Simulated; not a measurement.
**Simulated STM of Pt(100)-(3x1) missing row**

Aim: Tersoff-Hamann images and vacuum spectra of Pt(100)-(3x1) missing row.

Method: plane-wave DFT, PBE-D3(BJ), built-in PAW, in the first sound run; inputs show where later runs differ.

### Step 1. Starting point

The cell holds 11 atoms: 11 Pt. Cell: a = 8.316 Å, b = 2.772 Å, c = 22.880 Å, α = 90.0°, β = 90.0°, γ = 90.0°. Vacuum lies along c.

### Step 2. Relaxation

The structure is relaxed first, because levels and dipoles at a surface follow the positions of the outer atoms.

input.yaml reads:

```yaml
crystal:
  lattice:
    - [8.3155757468, 0.0, 0.0]
    - [0.0, 2.7718585823, 0.0]
    - [0.0, 0.0, 22.88]
  atoms:
    - { symbol: Pt, position: [0.16666667, 0.5, 0.3715034965] }
    - { symbol: Pt, position: [0.5, 0.5, 0.3715034965] }
    - { symbol: Pt, position: [0.83333333, 0.5, 0.3715034965] }
    - { symbol: Pt, position: [0.0, 0.0, 0.4571678322] }
    - { symbol: Pt, position: [0.33333333, 0.0, 0.4571678322] }
    - { symbol: Pt, position: [0.66666667, 0.0, 0.4571678322] }
    - { symbol: Pt, position: [0.16666667, 0.5, 0.5428321678] }
    - { symbol: Pt, position: [0.5, 0.5, 0.5428321678] }
    - { symbol: Pt, position: [0.83333333, 0.5, 0.5428321678] }
    - { symbol: Pt, position: [0.0, 0.0, 0.6284965035] }
    - { symbol: Pt, position: [0.33333333, 0.0, 0.6284965035] }
kpoints:
  mp_grid: { grid: [4, 10, 1] }
hamiltonian:
  xc: pbe
  dispersion: d3bj
scf:
  occupations: { method: fermi_dirac, width: 0.1 }
  convergence: { dr2_threshold: 1.0e-08 }
efield:
  axis: 3
  dipole_correction: true
  ramp_position: 0.97
  ramp_width: 0.06
relax:
  f_tol: 0.015
  max_steps: 90
  constraints: [{ sites: [0, 1, 2, 3, 4, 5] }]
output:
  write_potential: true
  write_density: true
  volumetric_format: npy
```

Run with:

```sh
> dft run input.yaml --threads 4 --pin off --max-ram 6144MiB --backend cpu --events-out ev --progress --plain --runs-dir out
```

Numbers of over 12 decimals in the logs are rounded to 6 here.

Log:

```text
Engine: dft, x86_64-unknown-linux-gnu
Pseudopotentials: kind: paw
Pseudopotential: Pt, paw, valence charge 18, recommended cutoff 420 eV (normal), Pt.paw
Functional definition: PBE
  parameter kappa = 0.804
  parameter beta = 0.066725
  exchange = pbe_x(kappa = kappa, mu = beta*pi^2/3)
  correlation = pbe_c(beta = beta)
Crystal: 11 atoms, lattice volume = 527.375 Å³
Basis set: ecut = 420 eV, 10335 PW (Γ), exchange–correlation on 120×40×320 points (8 copies of the dense FFT grid, shifted against one another)
Bands: 119, of which v1, the nominal top of the filled ones, is band 99 counted from 1 (98 counted from 0)
Symmetry: 4 space group operations
Space group: Pmm2 (ITA 25), of the structure as read, at distance tolerance 8.1e-5 Å
k-points: 18 of 40
Non-local potential: Pt, projectors of the file, l = 0: 3, l = 1: 2, l = 2: 2, l = 3: 1
PAW form: soft (Blöchl's): semilocal exchange-correlation on the pseudo side does not see the compensation charge
PAW one-centre angular grid: Pt, 590 points (default); XC on 64 Gauss nodes
Initial density: superposition of atomic densities (neutral atoms: chi_scale 0, normalization atom), corrected by the library's trained network
Initial wavefunctions: pseudopotential atomic-orbital guess
Functional: x = pbe(κ = 0.804, μ = 0.219515), c = pbe(β = 0.066725)
SCF iter   1: F=—  HF=-137753.589213 eV  |F-HF|=—  |Δ(HF+E_count)|=         —  Δρ=7.39e-3  dr2=1.87e0  ethr=1.77e-3  p=0.012 e·Å  D=4.00e-3 V/Å  ΔV_dip=-0.09 eV  dr2_dipole=3.07e-1  V_vac-E_F(+/−)=5.09/5.18 eV  ⟨swp⟩=7.9  Hψ=9034  notcnv=0  defer=67
efield: sawtooth ramp at fractional position 0.9700 (set: `efield.ramp_position`, or a place that a band, a saddle search or an elastic batch's reference lends), width 0.0600; the density the first Hamiltonian is built on has a dipole p = 0.012 e·Å; the dipole correction subtracts the counter field D = 4.00e-3 V/Å, which shifts the + side's vacuum level by -0.09 eV against the − side's; the planar-averaged density in the ramp window peaks in size at 1.1e-5 e/Å³
preconditioner: auto → LDOS  [metal: Δε(μ)=0.011 eV  Ē_g=6.859 eV  σ=0.100 eV  W_gap=0.03  n_scr=84 (ndim 8)  ℏωp=17.0 eV  f_vac=0.610  D(μ)=19.02/eV (n_scr^D=146)  β→1.0]
SCF iter   2: F=—  HF=-137753.549800 eV  |F-HF|=—  |Δ(HF+E_count)|=   3.94e-2  Δρ=4.84e-3  dr2=1.95e-1  ethr=9.45e-4  p=0.031 e·Å  D=1.07e-2 V/Å  ΔV_dip=-0.24 eV  dr2_dipole=4.33e-3  V_vac-E_F(+/−)=5.43/5.67 eV  ⟨swp⟩=2.2  Hψ=2673  notcnv=0  defer=106
SCF iter   3: F=—  HF=-137753.530723 eV  |F-HF|=—  |Δ(HF+E_count)|=   1.91e-2  Δρ=1.63e-3  dr2=1.14e-1  ethr=9.83e-5  p=0.027 e·Å  D=9.29e-3 V/Å  ΔV_dip=-0.21 eV  dr2_dipole=4.64e-3  V_vac-E_F(+/−)=5.35/5.57 eV  ⟨swp⟩=2.4  Hψ=3750  notcnv=0  defer=106
SCF iter   4: F=—  HF=-137753.521840 eV  |F-HF|=—  |Δ(HF+E_count)|=   8.88e-3  Δρ=6.78e-4  dr2=6.28e-3  ethr=5.77e-5  p=0.030 e·Å  D=1.04e-2 V/Å  ΔV_dip=-0.24 eV  dr2_dipole=3.86e-5  V_vac-E_F(+/−)=5.42/5.66 eV  ⟨swp⟩=2.0  Hψ=2844  notcnv=0  defer=106
SCF iter   5: F=—  HF=-137753.521924 eV  |F-HF|=—  |Δ(HF+E_count)|=   8.33e-5  Δρ=2.98e-4  dr2=1.42e-3  ethr=3.17e-6  p=0.030 e·Å  D=1.04e-2 V/Å  ΔV_dip=-0.24 eV  dr2_dipole=7.98e-5  V_vac-E_F(+/−)=5.42/5.66 eV  ⟨swp⟩=2.1  Hψ=2936  notcnv=0  defer=106
SCF iter   6: F=—  HF=-137753.521990 eV  |F-HF|=—  |Δ(HF+E_count)|=   6.62e-5  Δρ=9.82e-5  dr2=2.28e-4  ethr=7.19e-7  p=0.030 e·Å  D=1.03e-2 V/Å  ΔV_dip=-0.24 eV  dr2_dipole=7.87e-6  V_vac-E_F(+/−)=5.42/5.65 eV  ⟨swp⟩=1.4  Hψ=2205  notcnv=0  defer=106
SCF iter   7: F=—  HF=-137753.522014 eV  |F-HF|=—  |Δ(HF+E_count)|=   2.45e-5  Δρ=4.54e-5  dr2=2.42e-5  ethr=1.15e-7  p=0.030 e·Å  D=1.03e-2 V/Å  ΔV_dip=-0.23 eV  dr2_dipole=4.57e-7  V_vac-E_F(+/−)=5.42/5.65 eV  ⟨swp⟩=1.8  Hψ=2347  notcnv=0  defer=106
SCF iter   8: F=—  HF=-137753.522007 eV  |F-HF|=—  |Δ(HF+E_count)|=   7.15e-6  Δρ=1.53e-5  dr2=4.76e-6  ethr=1.22e-8  p=0.030 e·Å  D=1.02e-2 V/Å  ΔV_dip=-0.23 eV  dr2_dipole=7.96e-8  V_vac-E_F(+/−)=5.42/5.65 eV  ⟨swp⟩=2.0  Hψ=2902  notcnv=0  defer=106
SCF iter   9: F=—  HF=-137753.521564 eV  |F-HF|=—  |Δ(HF+E_count)|=   4.43e-4  Δρ=7.22e-6  dr2=7.05e-7  ethr=2.40e-9  p=0.030 e·Å  D=1.02e-2 V/Å  ΔV_dip=-0.23 eV  dr2_dipole=5.15e-9  V_vac-E_F(+/−)=5.42/5.65 eV  ⟨swp⟩=2.1  Hψ=3047  notcnv=0  defer=100
SCF iter  10: F=—  HF=-137753.521564 eV  |F-HF|=—  |Δ(HF+E_count)|=   2.29e-7  Δρ=3.37e-6  dr2=1.60e-7  ethr=3.56e-10  p=0.030 e·Å  D=1.02e-2 V/Å  ΔV_dip=-0.23 eV  dr2_dipole=4.79e-9  V_vac-E_F(+/−)=5.42/5.65 eV  ⟨swp⟩=2.1  Hψ=3049  notcnv=0  defer=100
SCF iter  11: F=—  HF=-137753.521564 eV  |F-HF|=—  |Δ(HF+E_count)|=   2.30e-8  Δρ=1.73e-6  dr2=3.75e-8  ethr=8.06e-11  p=0.030 e·Å  D=1.02e-2 V/Å  ΔV_dip=-0.23 eV  dr2_dipole=1.94e-11  V_vac-E_F(+/−)=5.42/5.65 eV  ⟨swp⟩=3.1  Hψ=3877  notcnv=0  defer=100
SCF iter  12: F=-137753.521564 eV  HF=-137753.521564 eV  |F-HF|=9.17e-9  |Δ(HF+E_count)|=   2.72e-8  Δρ=7.85e-7  dr2=7.43e-9  ethr=5.05e-12  p=0.030 e·Å  D=1.02e-2 V/Å  ΔV_dip=-0.23 eV  dr2_dipole=2.82e-11  V_vac-E_F(+/−)=5.42/5.65 eV  ⟨swp⟩=9.2  Hψ=14329  notcnv=0
SCF 1 converged in 12 iterations: F = -137753.521564 eV  dr2 = 7.43e-9
  greatest PAW one-centre occupation: 1.000 electrons in one spin orbital (limit 2), on the Pt atom at site 5 (counted from 0), in its partial waves of l = 0
relax step   1: F+E_penalty+E_count = -137753.52156415 eV  Δ(F+E_penalty+E_count) = +0.000e0 eV  max|allowed force component| = 7.472e-1 eV/Å  Δτ_max = 0.0000 Å  (12 SCF iters, accepted)
Initial density: handed on by an earlier stage of this run
Initial wavefunctions: those handed on with the density
iter 1 solved again at ethr=3.08e-3 eV; its pass at ethr=3.10e-3 eV (dr2=6.10e0 eV) is discarded
SCF iter   1: F=—  HF=-137753.902575 eV  |F-HF|=—  |Δ(HF+E_count)|=         —  Δρ=1.68e-2  dr2=6.06e0  ethr=3.08e-3  p=0.030 e·Å  D=1.02e-2 V/Å  ΔV_dip=-0.23 eV  dr2_dipole=1.60e0  V_vac-E_F(+/−)=5.36/5.60 eV  ⟨swp⟩=1.0  Hψ=7964  notcnv=0  defer=68
efield: sawtooth ramp at fractional position 0.9700 (set: `efield.ramp_position`, or a place that a band, a saddle search or an elastic batch's reference lends), width 0.0600; the density the first Hamiltonian is built on has a dipole p = 0.030 e·Å; the dipole correction subtracts the counter field D = 1.02e-2 V/Å, which shifts the + side's vacuum level by -0.23 eV against the − side's; the planar-averaged density in the ramp window peaks in size at 6.3e-7 e/Å³
preconditioner: auto → LDOS  [metal: Δε(μ)=0.009 eV  Ē_g=7.051 eV  σ=0.100 eV  W_gap=0.02  n_scr=84 (ndim 8)  ℏωp=17.0 eV  f_vac=0.616  D(μ)=17.55/eV (n_scr^D=128)  β→1.0]
[...]
SCF iter  10: F=—  HF=-137753.747784 eV  |F-HF|=—  |Δ(HF+E_count)|=   8.08e-8  Δρ=1.22e-6  dr2=2.12e-8  ethr=5.05e-12  p=0.028 e·Å  D=9.72e-3 V/Å  ΔV_dip=-0.22 eV  dr2_dipole=2.81e-10  V_vac-E_F(+/−)=5.44/5.66 eV  ⟨swp⟩=9.7  Hψ=14616  notcnv=0
SCF iter  11: F=-137753.747784 eV  HF=-137753.747784 eV  |F-HF|=1.05e-8  |Δ(HF+E_count)|=   2.28e-8  Δρ=5.93e-7  dr2=4.27e-9  ethr=5.05e-12  p=0.028 e·Å  D=9.72e-3 V/Å  ΔV_dip=-0.22 eV  dr2_dipole=1.61e-12  V_vac-E_F(+/−)=5.44/5.66 eV  ⟨swp⟩=9.0  Hψ=13831  notcnv=0
SCF 3 converged in 11 iterations: F = -137753.747784 eV  dr2 = 4.27e-9
relax step   3: F+E_penalty+E_count = -137753.74778376 eV  Δ(F+E_penalty+E_count) = -3.207e-2 eV  max|allowed force component| = 4.946e-2 eV/Å  Δτ_max = 0.0618 Å  (11 SCF iters, accepted)
SCF iter   1: F=—  HF=-137753.748902 eV  |F-HF|=—  |Δ(HF+E_count)|=         —  Δρ=5.24e-4  dr2=8.57e-4  ethr=5.33e-5  p=0.028 e·Å  D=9.72e-3 V/Å  ΔV_dip=-0.22 eV  dr2_dipole=7.43e-5  V_vac-E_F(+/−)=5.44/5.66 eV  ⟨swp⟩=2.0  Hψ=3483  notcnv=0  defer=114
efield: sawtooth ramp at fractional position 0.9700 (set: `efield.ramp_position`, or a place that a band, a saddle search or an elastic batch's reference lends), width 0.0600; the density the first Hamiltonian is built on has a dipole p = 0.028 e·Å; the dipole correction subtracts the counter field D = 9.72e-3 V/Å, which shifts the + side's vacuum level by -0.22 eV against the − side's; the planar-averaged density in the ramp window peaks in size at 8.4e-7 e/Å³
preconditioner: auto → LDOS  [metal: Δε(μ)=0.016 eV  Ē_g=7.016 eV  σ=0.100 eV  W_gap=0.04  n_scr=84 (ndim 8)  ℏωp=17.0 eV  f_vac=0.614  D(μ)=18.56/eV (n_scr^D=138)  β→1.0]
SCF iter   2: F=—  HF=-137753.748879 eV  |F-HF|=—  |Δ(HF+E_count)|=   2.24e-5  Δρ=2.21e-4  dr2=5.77e-4  ethr=4.33e-7  p=0.028 e·Å  D=9.60e-3 V/Å  ΔV_dip=-0.22 eV  dr2_dipole=7.89e-5  V_vac-E_F(+/−)=5.44/5.66 eV  ⟨swp⟩=3.0  Hψ=4801  notcnv=0  defer=114
SCF iter   3: F=—  HF=-137753.748748 eV  |F-HF|=—  |Δ(HF+E_count)|=   1.32e-4  Δρ=6.79e-5  dr2=6.40e-5  ethr=2.91e-7  p=0.029 e·Å  D=9.78e-3 V/Å  ΔV_dip=-0.22 eV  dr2_dipole=2.00e-6  V_vac-E_F(+/−)=5.44/5.66 eV  ⟨swp⟩=2.0  Hψ=3405  notcnv=0  defer=114
SCF iter   4: F=—  HF=-137753.748765 eV  |F-HF|=—  |Δ(HF+E_count)|=   1.73e-5  Δρ=2.68e-5  dr2=7.10e-6  ethr=3.23e-8  p=0.028 e·Å  D=9.77e-3 V/Å  ΔV_dip=-0.22 eV  dr2_dipole=5.24e-12  V_vac-E_F(+/−)=5.44/5.66 eV  ⟨swp⟩=2.3  Hψ=3138  notcnv=0  defer=114
SCF iter   5: F=—  HF=-137753.748303 eV  |F-HF|=—  |Δ(HF+E_count)|=   4.62e-4  Δρ=1.15e-5  dr2=1.86e-6  ethr=3.58e-9  p=0.028 e·Å  D=9.77e-3 V/Å  ΔV_dip=-0.22 eV  dr2_dipole=1.41e-8  V_vac-E_F(+/−)=5.44/5.66 eV  ⟨swp⟩=3.0  Hψ=3658  notcnv=0  defer=114
SCF iter   6: F=—  HF=-137753.748304 eV  |F-HF|=—  |Δ(HF+E_count)|=   3.44e-7  Δρ=6.39e-6  dr2=7.25e-7  ethr=9.39e-10  p=0.028 e·Å  D=9.77e-3 V/Å  ΔV_dip=-0.22 eV  dr2_dipole=2.66e-12  V_vac-E_F(+/−)=5.44/5.66 eV  ⟨swp⟩=2.4  Hψ=2882  notcnv=0  defer=114
SCF iter   7: F=—  HF=-137753.748304 eV  |F-HF|=—  |Δ(HF+E_count)|=   1.73e-7  Δρ=2.50e-6  dr2=8.86e-8  ethr=3.66e-10  p=0.028 e·Å  D=9.77e-3 V/Å  ΔV_dip=-0.22 eV  dr2_dipole=2.11e-9  V_vac-E_F(+/−)=5.44/5.66 eV  ⟨swp⟩=1.6  Hψ=2405  notcnv=0  defer=114
SCF iter   8: F=-137753.748304 eV  HF=-137753.748304 eV  |F-HF|=2.23e-8  |Δ(HF+E_count)|=   6.93e-8  Δρ=7.47e-7  dr2=4.77e-9  ethr=5.05e-12  p=0.028 e·Å  D=9.77e-3 V/Å  ΔV_dip=-0.22 eV  dr2_dipole=8.17e-11  V_vac-E_F(+/−)=5.44/5.66 eV  ⟨swp⟩=8.4  Hψ=15428  notcnv=0
SCF 4 converged in 8 iterations: F = -137753.748304 eV  dr2 = 4.77e-9
relax step   4: F+E_penalty+E_count = -137753.74830404 eV  Δ(F+E_penalty+E_count) = -5.203e-4 eV  max|allowed force component| = 1.156e-2 eV/Å  Δτ_max = 0.0101 Å  (8 SCF iters, accepted)
NSCF: frozen V_eff on 18 k-points
the band table was solved once a step of the walk had ended and its energy, with any forces and stress, was formed, with the checks that follow a solve (11136 applications of the Hamiltonian). They found nothing against the state; the energy, forces and stress were not computed again (output.eigenvalues in the input reference)
WARN: The output density's exchange-correlation potential varies sharply where the density is thin. Do not read a vacuum level from v_tot or v_xc, or from such a field of the output density. On a cell that repeats whose density bears no net charge and no dipole along the vacuum's axis use v_es (v_loc + v_h of the components); under efield.dipole_correction with no amplitude use v_es + v_field, which holds any externa [...]
SCF converged after 8 iterations
Free energy (F): -137753.748304 eV
Harris-Foulkes:  -137753.748304 eV  (|F-HF|=2.23e-8)
Internal energy: -137753.152461 eV  (E = F + TS)
E sigma→0 (E₀):  -137753.450382 eV
Entropy (-TS):   -0.595843 eV (-54.168 meV/atom)
Fermi energy:    3.520535 eV
Dipole field:    D = 0.009761 V/Å  (p = 0.028447 e·Å, saw-weighted, corrected)
Work function:   Φ+ = 5.4386 eV   Φ− = 5.6619 eV
Levels:          The Fermi level and band energies are counted from a zero that moves with the ramp; work functions are not
--- Per-component energies (eV) ---
  E_band       = -5268.433220
  E_kinetic    = 7006.609672
  E_local      = -292380.674173  (includes V_loc(G=0)·N_el)
  E_nonlocal   = 2203.114199
  E_hartree    = 142199.075162
  E_xc         = -2871.260660
  E_vxc        = -3319.377512  (∫ρ·V_xc dr)
  E_paw        = -103995.830056  (= ΣΔE_a)
  E_vpaw       = -3176.813983  (= ΣTr[D̂ρ^β])
  E_aug_tail   = 0.002170  (compensation charges beyond the density's cutoff)
  E_efield     = 0.000139  (sawtooth field / dipole correction)
  E_vefield    = 0.547601  (∫n·V_field dr)
  E_ewald      = 110091.533824
  E_disp       = -5.722738  (pairwise vdW)
  E_smearing   = -0.595843  (= −TS)
  E_closure    = -0.000000  (closes the sum)
  Σ components = -137753.748304   (vs F -137753.748304, Δ=0.00e0)
--- Forces (eV/Å), atoms counted from 1 ---
  atom   1  Pt     0.00000000     0.00000000    -0.06623076
  atom   2  Pt    -0.11836444     0.00000000     0.11172690
  atom   3  Pt     0.11836444     0.00000000     0.11172690
  atom   4  Pt    -0.42139214     0.00000000    -0.29936751
  atom   5  Pt     0.42139214     0.00000000    -0.29936751
  atom   6  Pt     0.00000000     0.00000000     0.41906061
  atom   7  Pt     0.00000000     0.00000000     0.00601258
  atom   8  Pt     0.01156038     0.00000000     0.00550375
  atom   9  Pt    -0.01156038     0.00000000     0.00550375
  atom  10  Pt    -0.00383732     0.00000000     0.00270356
  atom  11  Pt     0.00383732     0.00000000     0.00270356
  max |Σ_I F_I| component: 2.42e-5 eV/Å
--- Band table (eV; the first three rows and the last of 18) ---
  k-point 0: bands = [... 95 lower, 2.9296, 3.0499, 3.1855, 3.3138, 3.4433, 3.5394, 3.5608, 3.6566, ... 16 higher]
  k-point 1: bands = [... 95 lower, 2.9912, 2.9932, 3.0642, 3.3031, 3.3401, 3.4149, 3.4367, 3.5527, ... 16 higher]
  k-point 2: bands = [... 95 lower, 2.8451, 2.8715, 3.0040, 3.3213, 3.3994, 3.4232, 3.5362, 3.7294, ... 16 higher]
  k-point 17: bands = [... 95 lower, 3.8337, 4.0333, 4.1152, 4.6068, 5.7094, 5.8193, 5.8388, 5.9778, ... 16 higher]
--- Relaxed structure (4 steps of the walk, 4 accepted, 0 SCFs on fresh bases) ---
  F+E_penalty+E_count = -137753.74830404 eV   max|allowed force component| = 1.156e-2 eV/Å
  atoms:
    - { symbol: Pt, position: [0.166667, 0.5, 0.3715034965] }
    - { symbol: Pt, position: [0.500000, 0.5, 0.3715034965] }
    - { symbol: Pt, position: [0.833333, 0.5, 0.3715034965] }
    - { symbol: Pt, position: [1.6666666607429387e-9, 0.0, 0.457168] }
    - { symbol: Pt, position: [0.333333, 0.0, 0.457168] }
    - { symbol: Pt, position: [0.666667, 0.0, 0.457168] }
    - { symbol: Pt, position: [0.166667, 0.5, 0.538859] }
    - { symbol: Pt, position: [0.510371, 0.5, 0.546810] }
    - { symbol: Pt, position: [0.822962, 0.5, 0.546810] }
    - { symbol: Pt, position: [0.00450442, 0.0, 0.622676] }
    - { symbol: Pt, position: [0.328829, 0.0, 0.622676] }
```

Elapsed: 62 s, on 4 threads of AMD EPYC 9R14 (Zen 4), shared host; peak memory 1.9 GiB.

Step by step:

| step | energy less that of the first step (eV) | largest force component (eV/Å) |
| --- | --- | --- |
| 1 | 0.0000 | 0.7472 |
| 2 | -0.1942 | 0.5681 |
| 3 | -0.2262 | 0.0495 |
| 4 | -0.2267 | 0.0116 |

Forces are held to the 4 operations that the run works with; a distortion that breaks them can't arise in this run.

The atoms that moved most (Å):

```
atom      dx     dy      dz  length
Pt10   0.037  0.000  -0.133   0.138
Pt11  -0.037  0.000  -0.133   0.138
 Pt8   0.086  0.000   0.091   0.125
 Pt9  -0.086  0.000   0.091   0.125
 Pt7   0.000  0.000  -0.091   0.091
```

Numbers from this step:

| Item | Value |
| --- | --- |
| energy at zero smearing | -137753.4504 eV |
| work function, upper face | 5.439 eV |
| work function, lower face | 5.662 eV |
| dipole along the normal | 0.02845 e·Å |
| step between the vacuum levels | -0.2233 eV |

The relaxation took 4 steps and lowered the energy by 0.23 eV; the largest force on the free atoms ends at 0.012 eV/Å.

The work function of the upper face is 5.44 eV.

(Continued in part 2 of 3.)

[Logs are printed without paths, hosts, clocks, repeated set-up lines and the standing remarks that a program may print on its own settings, such as how far it seeks lower states.]

[Hosts, paths, dates, database ids (printed as entryN), source tags and the programs' standing remarks are cut or masked in the printed files.]
